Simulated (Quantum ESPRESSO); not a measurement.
# Magnetic state of MnS (Rambergite) from several starts

Wanted: the moments of MnS (Rambergite) and the energy of each order that was tried.

Main program and level: Quantum ESPRESSO 7.5; PBEsol; plane waves with GBRV 1.5 PBEsol potentials, no spin-orbit coupling.

The database entry behind the starting cell differs from later determinations by our own check (about 0.3 % short against later determinations), so it need not match the best structure at ambient conditions.

## Step 1: The structure

Symmetry: P6_3mc, No. 186, hexagonal system. The conventional cell has a = 3.976 Å, b = 3.976 Å, c = 6.432 Å, α = 90.00°, β = 90.00°, γ = 120.00°. Mn has 4 S at 2.41 to 2.48 Å nearest. S has 4 Mn at 2.41 to 2.48 Å nearest. Farther neighbours and most contacts between anions are not listed.

The cell comes from the Crystallography Open Database.

## Step 2: Run 1 (ferro ++)

The signs are those of the starting moments on the seeded atoms, the atoms that are given a moment.

Contents of pw.in:

```
&CONTROL
  calculation = 'scf'
  prefix = 'pwscf'
  outdir = './tmp'
  pseudo_dir = './pseudo'
  disk_io = 'nowf'
/
&SYSTEM
  ibrav = 0
  nat = 4
  ntyp = 2
  ecutwfc = 40
  ecutrho = 280
  nbnd = 34
  occupations = 'smearing'
  smearing = 'fd'
  degauss = 0.00367493
  nspin = 2
  starting_magnetization(1) = 0.3
  starting_magnetization(2) = 0
/
&ELECTRONS
  conv_thr = 8d-09
  electron_maxstep = 150
  mixing_beta = 0.3
/
ATOMIC_SPECIES
Mn     54.9380 mn_pbesol_v1.5.uspp.F.UPF
S      32.0600 s_pbesol_v1.4.uspp.F.UPF
CELL_PARAMETERS angstrom
   3.9760000000    0.0000000000    0.0000000000
  -1.9880000000    3.4433170054    0.0000000000
   0.0000000000    0.0000000000    6.4320000000
ATOMIC_POSITIONS crystal
Mn      0.3333333333    0.6666666667    0.0000000000
Mn      0.6666666667    0.3333333333    0.5000000000
S       0.3333333333    0.6666666667    0.3850000000
S       0.6666666667    0.3333333333    0.8850000000
K_POINTS automatic
6 6 6 0 0 0
```

Command:

```sh
OMP_NUM_THREADS=1 mpirun -n 4 pw.x -nk 4 -in pw.in > pw.out
```

Output:

```text
Program PWSCF v.7.5 starts

     Message from routine setup:
     using ibrav=0 with symmetry is DISCOURAGED, use correct ibrav instead

     K-points division:     npool     =       4
     Subspace diagonalization in iterative solution of the eigenvalue problem:

     G-vector sticks info
     --------------------
     sticks:   dense  smooth     PW     G-vecs:    dense   smooth      PW
     Sum        1075     625    187                46931    20269    3393

     Using Slab Decomposition

     bravais-lattice index     =            0
     lattice parameter (alat)  =       7.5136  a.u.
     unit-cell volume          =     594.2457 (a.u.)^3
     number of atoms/cell      =            4
     number of atomic types    =            2
     number of electrons       =        42.00
     number of Kohn-Sham states=           34
     kinetic-energy cutoff     =      40.0000  Ry
     charge density cutoff     =     280.0000  Ry
     scf convergence threshold =      8.0E-09
     mixing beta               =       0.3000
     number of iterations used =            8  plain     mixing
     Exchange-correlation= SLA  PW   PSX  PSC
                           (   1   4  10   8   0   0   0)

     celldm(1)=   7.513551  celldm(2)=   0.000000  celldm(3)=   0.000000
     celldm(4)=   0.000000  celldm(5)=   0.000000  celldm(6)=   0.000000

     crystal axes: (cart. coord. in units of alat)
               a(1) = (   1.000000   0.000000   0.000000 )
               a(2) = (  -0.500000   0.866025   0.000000 )
               a(3) = (   0.000000   0.000000   1.617706 )

     reciprocal axes: (cart. coord. in units 2 pi/alat)
               b(1) = (  1.000000  0.577350 -0.000000 )
               b(2) = (  0.000000  1.154701  0.000000 )
               b(3) = (  0.000000 -0.000000  0.618159 )

     PseudoPot. # 1 for Mn read from file:
     mn_pbesol_v1.5.uspp.F.UPF
     Pseudo is Ultrasoft + core correction, Zval = 15.0
     Generated by new atomic code, or converted to UPF format
     Using radial grid of  859 points,  6 beta functions with:
                l(1) =   0
                l(2) =   0
                l(3) =   1
                l(4) =   1
                l(5) =   2
                l(6) =   2
     Q(r) pseudized with  8 coefficients,  rinner =    0.950   0.950   0.950
                                                       0.950   0.950

     PseudoPot. # 2 for S  read from file:
     s_pbesol_v1.4.uspp.F.UPF
     Pseudo is Ultrasoft + core correction, Zval =  6.0
     Generated by new atomic code, or converted to UPF format
     Using radial grid of  907 points,  6 beta functions with:
                l(1) =   0
                l(2) =   0
                l(3) =   1
                l(4) =   1
                l(5) =   2
                l(6) =   2
     Q(r) pseudized with  8 coefficients,  rinner =    1.300   1.300   1.300
                                                       1.300   1.300

     atomic species   valence    mass     pseudopotential
     Mn               15.00    54.93800     Mn( 1.00)
     S                 6.00    32.06000     S ( 1.00)

     Starting magnetic structure
     atomic species   magnetization
     Mn              0.300
     S               0.000

     12 Sym. Ops. (no inversion) found ( 6 have fractional translation)

   Cartesian axes

     site n.     atom                  positions (alat units)
         1        Mn     tau(   1) = (  -0.0000000   0.5773503   0.0000000  )
         2        Mn     tau(   2) = (   0.5000000   0.2886751   0.8088531  )
         3        S      tau(   3) = (  -0.0000000   0.5773503   0.6228169  )
         4        S      tau(   4) = (   0.5000000   0.2886751   1.4316700  )

     number of k points=    28  Fermi-Dirac smearing, width (Ry)=  0.0037
                       cart. coord. in units 2pi/alat
        k(    1) = (   0.0000000   0.0000000   0.0000000), wk =   0.0046296
        k(    2) = (   0.0000000   0.0000000   0.1030265), wk =   0.0092593
        k(    3) = (   0.0000000   0.0000000   0.2060531), wk =   0.0092593
        k(    4) = (   0.0000000   0.0000000  -0.3090796), wk =   0.0046296
        k(    5) = (   0.0000000   0.1924501   0.0000000), wk =   0.0277778
        [... 23 further k-points ...]

     Dense  grid:    46931 G-vectors     FFT dimensions: (  45,  45,  72)

     Smooth grid:    20269 G-vectors     FFT dimensions: (  32,  32,  50)

     Check: negative core charge=   -0.000033
     Generating pointlists ...
     new r_m :   0.2502 (alat units)  1.8800 (a.u.) for type    1
     new r_m :   0.2502 (alat units)  1.8800 (a.u.) for type    2

     Initial potential from superposition of free atoms

     starting charge      40.9998, renormalised to      42.0000
     Starting wfcs are   34 randomized atomic wfcs

     Self-consistent Calculation

     iteration #  1     ecut=    40.00 Ry     beta= 0.30
     Davidson diagonalization with overlap
     ethr =  1.00E-02,  avg # of iterations =  4.4

     total energy              =    -469.95784854 Ry
     estimated scf accuracy    <       1.33314512 Ry

     total magnetization       =     9.39 Bohr mag/cell
     absolute magnetization    =     9.39 Bohr mag/cell

     iteration #  2     ecut=    40.00 Ry     beta= 0.30
     Davidson diagonalization with overlap
     ethr =  3.17E-03,  avg # of iterations =  2.1

     total energy              =    -470.26724348 Ry
     estimated scf accuracy    <       0.06148378 Ry

     total magnetization       =     9.67 Bohr mag/cell
     absolute magnetization    =     9.67 Bohr mag/cell

     iteration #  3     ecut=    40.00 Ry     beta= 0.30
     Davidson diagonalization with overlap
     ethr =  1.46E-04,  avg # of iterations =  3.9

     negative rho (up, down):  0.000E+00 3.887E-04

     total energy              =    -470.28386675 Ry
     estimated scf accuracy    <       0.01929056 Ry

     total magnetization       =     9.80 Bohr mag/cell
     absolute magnetization    =     9.80 Bohr mag/cell

     [... further iterations left out ...]

     iteration #  7     ecut=    40.00 Ry     beta= 0.30
     Davidson diagonalization with overlap
     ethr =  4.01E-08,  avg # of iterations =  3.8

     negative rho (up, down):  0.000E+00 7.734E-04

     total energy              =    -470.28669294 Ry
     estimated scf accuracy    <       0.00001439 Ry

     total magnetization       =     9.91 Bohr mag/cell
     absolute magnetization    =     9.91 Bohr mag/cell

     iteration #  8     ecut=    40.00 Ry     beta= 0.30
     Davidson diagonalization with overlap
     ethr =  3.43E-08,  avg # of iterations =  2.0

     negative rho (up, down):  0.000E+00 7.735E-04

     total energy              =    -470.28669686 Ry
     estimated scf accuracy    <       0.00000015 Ry

     total magnetization       =     9.91 Bohr mag/cell
     absolute magnetization    =     9.91 Bohr mag/cell

     iteration #  9     ecut=    40.00 Ry     beta= 0.30
     Davidson diagonalization with overlap
     ethr =  3.66E-10,  avg # of iterations =  3.3

     negative rho (up, down):  0.000E+00 7.727E-04

     total energy              =    -470.28669707 Ry
     estimated scf accuracy    <       0.00000013 Ry

     total magnetization       =     9.91 Bohr mag/cell
     absolute magnetization    =     9.91 Bohr mag/cell

     iteration # 10     ecut=    40.00 Ry     beta= 0.30
     Davidson diagonalization with overlap
     ethr =  3.15E-10,  avg # of iterations =  2.0

     negative rho (up, down):  0.000E+00 7.724E-04

     Magnetic moment per site  (integrated on atomic sphere of radius R)
     atom   1 (R=0.250)  charge= 12.9140  magn=  4.1610
     atom   2 (R=0.250)  charge= 12.9140  magn=  4.1610
     atom   3 (R=0.250)  charge=  4.1590  magn=  0.1267
     atom   4 (R=0.250)  charge=  4.1590  magn=  0.1267

     End of self-consistent calculation

     [... lines left out ...]
     the Fermi energy is     7.3679 ev

!    total energy              =    -470.28669718 Ry
     estimated scf accuracy    <          2.3E-09 Ry
     smearing contrib. (-TS)   =      -0.00065157 Ry
     internal energy E=F+TS    =    -470.28604561 Ry

     The total energy is F=E-TS. E is the sum of the following terms:
     one-electron contribution =    -316.99155909 Ry
     hartree contribution      =     169.17231585 Ry
     xc contribution           =     -69.59264478 Ry
     ewald contribution        =    -252.87415758 Ry

     total magnetization       =     9.91 Bohr mag/cell
     absolute magnetization    =     9.91 Bohr mag/cell

     convergence has been achieved in  10 iterations

=------------------------------------------------------------------------------=
   JOB DONE.
=------------------------------------------------------------------------------=
```

Run time: 20 s. Hardware: 4 MPI ranks of AMD EPYC 9R14 (Zen 4), shared host; peak memory 0.55 GiB; 77 s of CPU time.

Spin moment in the atom's sphere by atom:

```csv
atom,spin moment in the atom's sphere (μB)
Mn1,4.16
Mn2,4.16
S3,0.13
S4,0.13
```

Numbers from this step:

```yaml
smearing_term_ts: 0.008865 eV
magnetization: 9.91 μB
absolute_magnetization: 9.91 μB
final_state: ferromagnetic
```

Spin density in the ac plane at fractional y = 0.333, with atoms of Mn and S within 0.2 Å of it.

Ten even steps from '0' (0.0 e/Å³) to '9' (6.6 e/Å³), each cell a mean:
```
00000000000000
00000000000000
00000000000000
00000000000000
00000000000000
00000000000000
00000000000000
00000000000000
00000000111000
00000001464100
00000002797200
00000001585100
00000000222000
00000000000000
00000000000000
00000000000000
00000000000000
00000000000000
00000000000000
00000000000000
00000000000000
00000000000000
```
Columns run along a (4.0 Å), rows up along c (6.4 Å). Atoms in or near the plane, at fractional coordinates: Mn at (0.67, 0.50), S at (0.67, 0.88).

Valence density in the ac plane at fractional y = 0.333, with atoms of Mn and S within 0.2 Å of it. It is the smooth field of the valence electrons, not physical close to the nuclei.

Ten steps, logarithmic in the rise over the least value, from '0' (0 e/Å³) to '9' (17 e/Å³), each cell a mean:
```
11111234434432
11011234333432
10001234343432
10001234334432
00000123444321
00000012333210
00000011222110
00000011232110
00000013565310
00000126898621
11111137999731
11111136999631
11211124787421
11211112343211
11111101111101
11111000000000
00000000000000
00000000000000
00000000000000
00000000111000
00100111222111
11111123333321
```
Columns run along a (4.0 Å), rows up along c (6.4 Å). Atoms in or near the plane, at fractional coordinates: Mn at (0.67, 0.50), S at (0.67, 0.88).

## Step 3: Run 2 (antiferro +−)

Edit pw.in of step 2 so:

```diff
@@ -10,6 +10,6 @@
   nat = 4
-  ntyp = 2
+  ntyp = 3
   ecutwfc = 40
   ecutrho = 280
-  nbnd = 34
+  nbnd = 30
   occupations = 'smearing'
@@ -19,3 +19,4 @@
   starting_magnetization(1) = 0.3
-  starting_magnetization(2) = 0
+  starting_magnetization(2) = -0.3
+  starting_magnetization(3) = 0
 /
@@ -27,3 +28,4 @@
 ATOMIC_SPECIES
-Mn     54.9380 mn_pbesol_v1.5.uspp.F.UPF
+Mn1    54.9380 mn_pbesol_v1.5.uspp.F.UPF
+Mn2    54.9380 mn_pbesol_v1.5.uspp.F.UPF
 S      32.0600 s_pbesol_v1.4.uspp.F.UPF
@@ -34,4 +36,4 @@
 ATOMIC_POSITIONS crystal
-Mn      0.3333333333    0.6666666667    0.0000000000
-Mn      0.6666666667    0.3333333333    0.5000000000
+Mn1     0.3333333333    0.6666666667    0.0000000000
+Mn2     0.6666666667    0.3333333333    0.5000000000
 S       0.3333333333    0.6666666667    0.3850000000
```

Output:

```text
[banner, memory and clock lines left out]
Program PWSCF v.7.5 starts

     Message from routine setup:
     using ibrav=0 with symmetry is DISCOURAGED, use correct ibrav instead

     bravais-lattice index     =            0
     lattice parameter (alat)  =       7.5136  a.u.
     unit-cell volume          =     594.2457 (a.u.)^3
     number of atoms/cell      =            4
     number of atomic types    =            3
     number of electrons       =        42.00
     number of Kohn-Sham states=           30
     kinetic-energy cutoff     =      40.0000  Ry
     charge density cutoff     =     280.0000  Ry
     scf convergence threshold =      8.0E-09
     mixing beta               =       0.3000
     number of iterations used =            8  plain     mixing
     Exchange-correlation= SLA  PW   PSX  PSC
                           (   1   4  10   8   0   0   0)

     celldm(1)=   7.513551  celldm(2)=   0.000000  celldm(3)=   0.000000
     celldm(4)=   0.000000  celldm(5)=   0.000000  celldm(6)=   0.000000

     crystal axes: (cart. coord. in units of alat)
               a(1) = (   1.000000   0.000000   0.000000 )
               a(2) = (  -0.500000   0.866025   0.000000 )
               a(3) = (   0.000000   0.000000   1.617706 )

     reciprocal axes: (cart. coord. in units 2 pi/alat)
               b(1) = (  1.000000  0.577350 -0.000000 )
               b(2) = (  0.000000  1.154701  0.000000 )
               b(3) = (  0.000000 -0.000000  0.618159 )

     PseudoPot. # 1 for Mn read from file:
     mn_pbesol_v1.5.uspp.F.UPF
     Pseudo is Ultrasoft + core correction, Zval = 15.0

     PseudoPot. # 2 for Mn read from file:
     mn_pbesol_v1.5.uspp.F.UPF
     Pseudo is Ultrasoft + core correction, Zval = 15.0

     PseudoPot. # 3 for S  read from file:
     s_pbesol_v1.4.uspp.F.UPF
     Pseudo is Ultrasoft + core correction, Zval =  6.0

     atomic species   valence    mass     pseudopotential
     Mn1              15.00    54.93800     Mn( 1.00)
     Mn2              15.00    54.93800     Mn( 1.00)
     S                 6.00    32.06000     S ( 1.00)

     Starting magnetic structure
     atomic species   magnetization
     Mn1             0.300
     Mn2            -0.300
     S               0.000

      6 Sym. Ops. (no inversion) found

   Cartesian axes

     site n.     atom                  positions (alat units)
         1        Mn1    tau(   1) = (  -0.0000000   0.5773503   0.0000000  )
         2        Mn2    tau(   2) = (   0.5000000   0.2886751   0.8088531  )
         3        S      tau(   3) = (  -0.0000000   0.5773503   0.6228169  )
         4        S      tau(   4) = (   0.5000000   0.2886751   1.4316700  )

     number of k points=    34  Fermi-Dirac smearing, width (Ry)=  0.0037
                       cart. coord. in units 2pi/alat
        k(    1) = (   0.0000000   0.0000000   0.0000000), wk =   0.0046296
        k(    2) = (   0.0000000   0.0000000   0.1030265), wk =   0.0092593
        k(    3) = (   0.0000000   0.0000000   0.2060531), wk =   0.0092593
        k(    4) = (   0.0000000   0.0000000  -0.3090796), wk =   0.0046296
        k(    5) = (   0.0000000   0.1924501   0.0000000), wk =   0.0277778
        [... 29 further k-points ...]

     Dense  grid:    46931 G-vectors     FFT dimensions: (  45,  45,  72)

     Smooth grid:    20269 G-vectors     FFT dimensions: (  32,  32,  50)

     Check: negative core charge=   -0.000033
     Generating pointlists ...
     new r_m :   0.2502 (alat units)  1.8800 (a.u.) for type    1
     new r_m :   0.2502 (alat units)  1.8800 (a.u.) for type    2
     new r_m :   0.2502 (alat units)  1.8800 (a.u.) for type    3

     Initial potential from superposition of free atoms

     starting charge      40.9998, renormalised to      42.0000
     Starting wfcs are   34 randomized atomic wfcs

     Self-consistent Calculation

     iteration #  1     ecut=    40.00 Ry     beta= 0.30
     Davidson diagonalization with overlap
     ethr =  1.00E-02,  avg # of iterations =  4.0

     total energy              =    -470.00667268 Ry
     estimated scf accuracy    <       1.27408936 Ry

     total magnetization       =     0.00 Bohr mag/cell
     absolute magnetization    =     9.07 Bohr mag/cell

     iteration #  2     ecut=    40.00 Ry     beta= 0.30
     Davidson diagonalization with overlap
     ethr =  3.03E-03,  avg # of iterations =  2.3

     total energy              =    -470.29464779 Ry
     estimated scf accuracy    <       0.05042109 Ry

     total magnetization       =     0.00 Bohr mag/cell
     absolute magnetization    =     9.09 Bohr mag/cell

     [... further iterations left out ...]

     iteration # 12     ecut=    40.00 Ry     beta= 0.30
     Davidson diagonalization with overlap
     ethr =  1.56E-10,  avg # of iterations =  3.4

     negative rho (up, down):  3.415E-04 3.415E-04

     total energy              =    -470.31159639 Ry
     estimated scf accuracy    <       0.00000002 Ry

     total magnetization       =     0.00 Bohr mag/cell
     absolute magnetization    =     9.25 Bohr mag/cell

     iteration # 13     ecut=    40.00 Ry     beta= 0.30
     Davidson diagonalization with overlap
     ethr =  4.81E-11,  avg # of iterations =  2.0

     negative rho (up, down):  3.415E-04 3.415E-04

     Magnetic moment per site  (integrated on atomic sphere of radius R)
     atom   1 (R=0.250)  charge= 12.9241  magn=  4.0402
     atom   2 (R=0.250)  charge= 12.9241  magn= -4.0402
     atom   3 (R=0.250)  charge=  4.1478  magn= -0.0535
     atom   4 (R=0.250)  charge=  4.1478  magn=  0.0535

     End of self-consistent calculation

     [... lines left out ...]
     the Fermi energy is     7.2790 ev

!    total energy              =    -470.31159640 Ry
     estimated scf accuracy    <          2.0E-10 Ry
     smearing contrib. (-TS)   =      -0.00000965 Ry
     internal energy E=F+TS    =    -470.31158675 Ry

     The total energy is F=E-TS. E is the sum of the following terms:
     one-electron contribution =    -317.15148082 Ry
     hartree contribution      =     169.25427851 Ry
     xc contribution           =     -69.54022686 Ry
     ewald contribution        =    -252.87415758 Ry

     total magnetization       =     0.00 Bohr mag/cell
     absolute magnetization    =     9.25 Bohr mag/cell

     convergence has been achieved in  13 iterations
```

Run time: 28 s. Hardware: 4 MPI ranks; peak memory 0.57 GiB.

Spin moment in the atom's sphere by atom:

```csv
atom,spin moment in the atom's sphere (μB)
Mn1,4.04
Mn2,-4.04
S3,-0.05
S4,0.05
```

Numbers from this step:

| Property | Result |
| --- | --- |
| smearing term TS | 1.31e-4 eV |
| magnetization | 0 μB |
| absolute magnetization | 9.252 μB |
| final state | antiferromagnetic |

Spin density in the ac plane at fractional y = 0.333, with atoms of Mn and S within 0.2 Å of it.

Ten even steps from '_' (-6.5 e/Å³) to '@' (0.1 e/Å³), each cell a mean:
```
@@@@@@@@@@@@@@@@@@@@@@@@@@@@
@@@@@@@@@@@@@@@@@@@@@@@@@@@@
@@@@@@@@@@@@@@@@@@@@@@@@@@@@
@@@@@@@@@@@@@@@@@@@@@@@@@@@@
@@@@@@@@@@@@@@@@@@@@@@@@@@@@
@@@@@@@@@@@@@@@@@@@@@@@@@@@@
@@@@@@@@@@@@@@@@@@@@@@@@@@@@
@@@@@@@@@@@@@@@@@@@@@@@@@@@@
@@@@@@@@@@@@@@@@%%%%%%@@@@@@
@@@@@@@@@@@@@@%%++--++%%@@@@
@@@@@@@@@@@@@@##::__::##@@@@
@@@@@@@@@@@@@@%%==::==%%@@@@
@@@@@@@@@@@@@@@@######@@@@@@
@@@@@@@@@@@@@@@@@@@@@@@@@@@@
@@@@@@@@@@@@@@@@@@@@@@@@@@@@
@@@@@@@@@@@@@@@@@@@@@@@@@@@@
@@@@@@@@@@@@@@@@@@@@@@@@@@@@
@@@@@@@@@@@@@@@@@@@@@@@@@@@@
@@@@@@@@@@@@@@@@@@@@@@@@@@@@
@@@@@@@@@@@@@@@@@@@@@@@@@@@@
@@@@@@@@@@@@@@@@@@@@@@@@@@@@
@@@@@@@@@@@@@@@@@@@@@@@@@@@@
```
Columns run along a (4.0 Å), rows up along c (6.4 Å). Atoms in or near the plane, at fractional coordinates: Mn at (0.67, 0.50), S at (0.67, 0.88).

Valence density in the ac plane at fractional y = 0.333, with atoms of Mn and S within 0.2 Å of it. It is the smooth field of the valence electrons, not physical close to the nuclei.

Ten steps, logarithmic in the rise over the least value, from '0' (0 e/Å³) to '9' (17 e/Å³), each cell a mean:
```
11111234434432
11011234333432
10001234343432
10001234333432
00000123444321
00000012333210
00000011222110
00000011232110
00000013565310
00000126898621
11111137999731
11111136999631
11211124787421
11211112343211
11111101111101
11111000000000
00000000000000
00000000000000
00000000000000
00000000111000
00100111222111
11111123333321
```
Columns run along a (4.0 Å), rows up along c (6.4 Å). Atoms in or near the plane, at fractional coordinates: Mn at (0.67, 0.50), S at (0.67, 0.88).

(Part 1 of 2 ends here.)

[Logs and program files are shortened in this print: banners, set-up blocks, solver, clock and traceback lines can be left out without a mark of their own.]

[Logs are printed without paths, hosts, clocks, repeated set-up lines and the standing remarks that a program may print on its own settings, such as how far it seeks lower states.]

[Hosts, paths, dates, database ids (printed as entryN), source tags and the programs' standing remarks are cut or masked in the printed files.]

[Where a cell is said to come from a database of computed structures, the database is the Materials Project.]
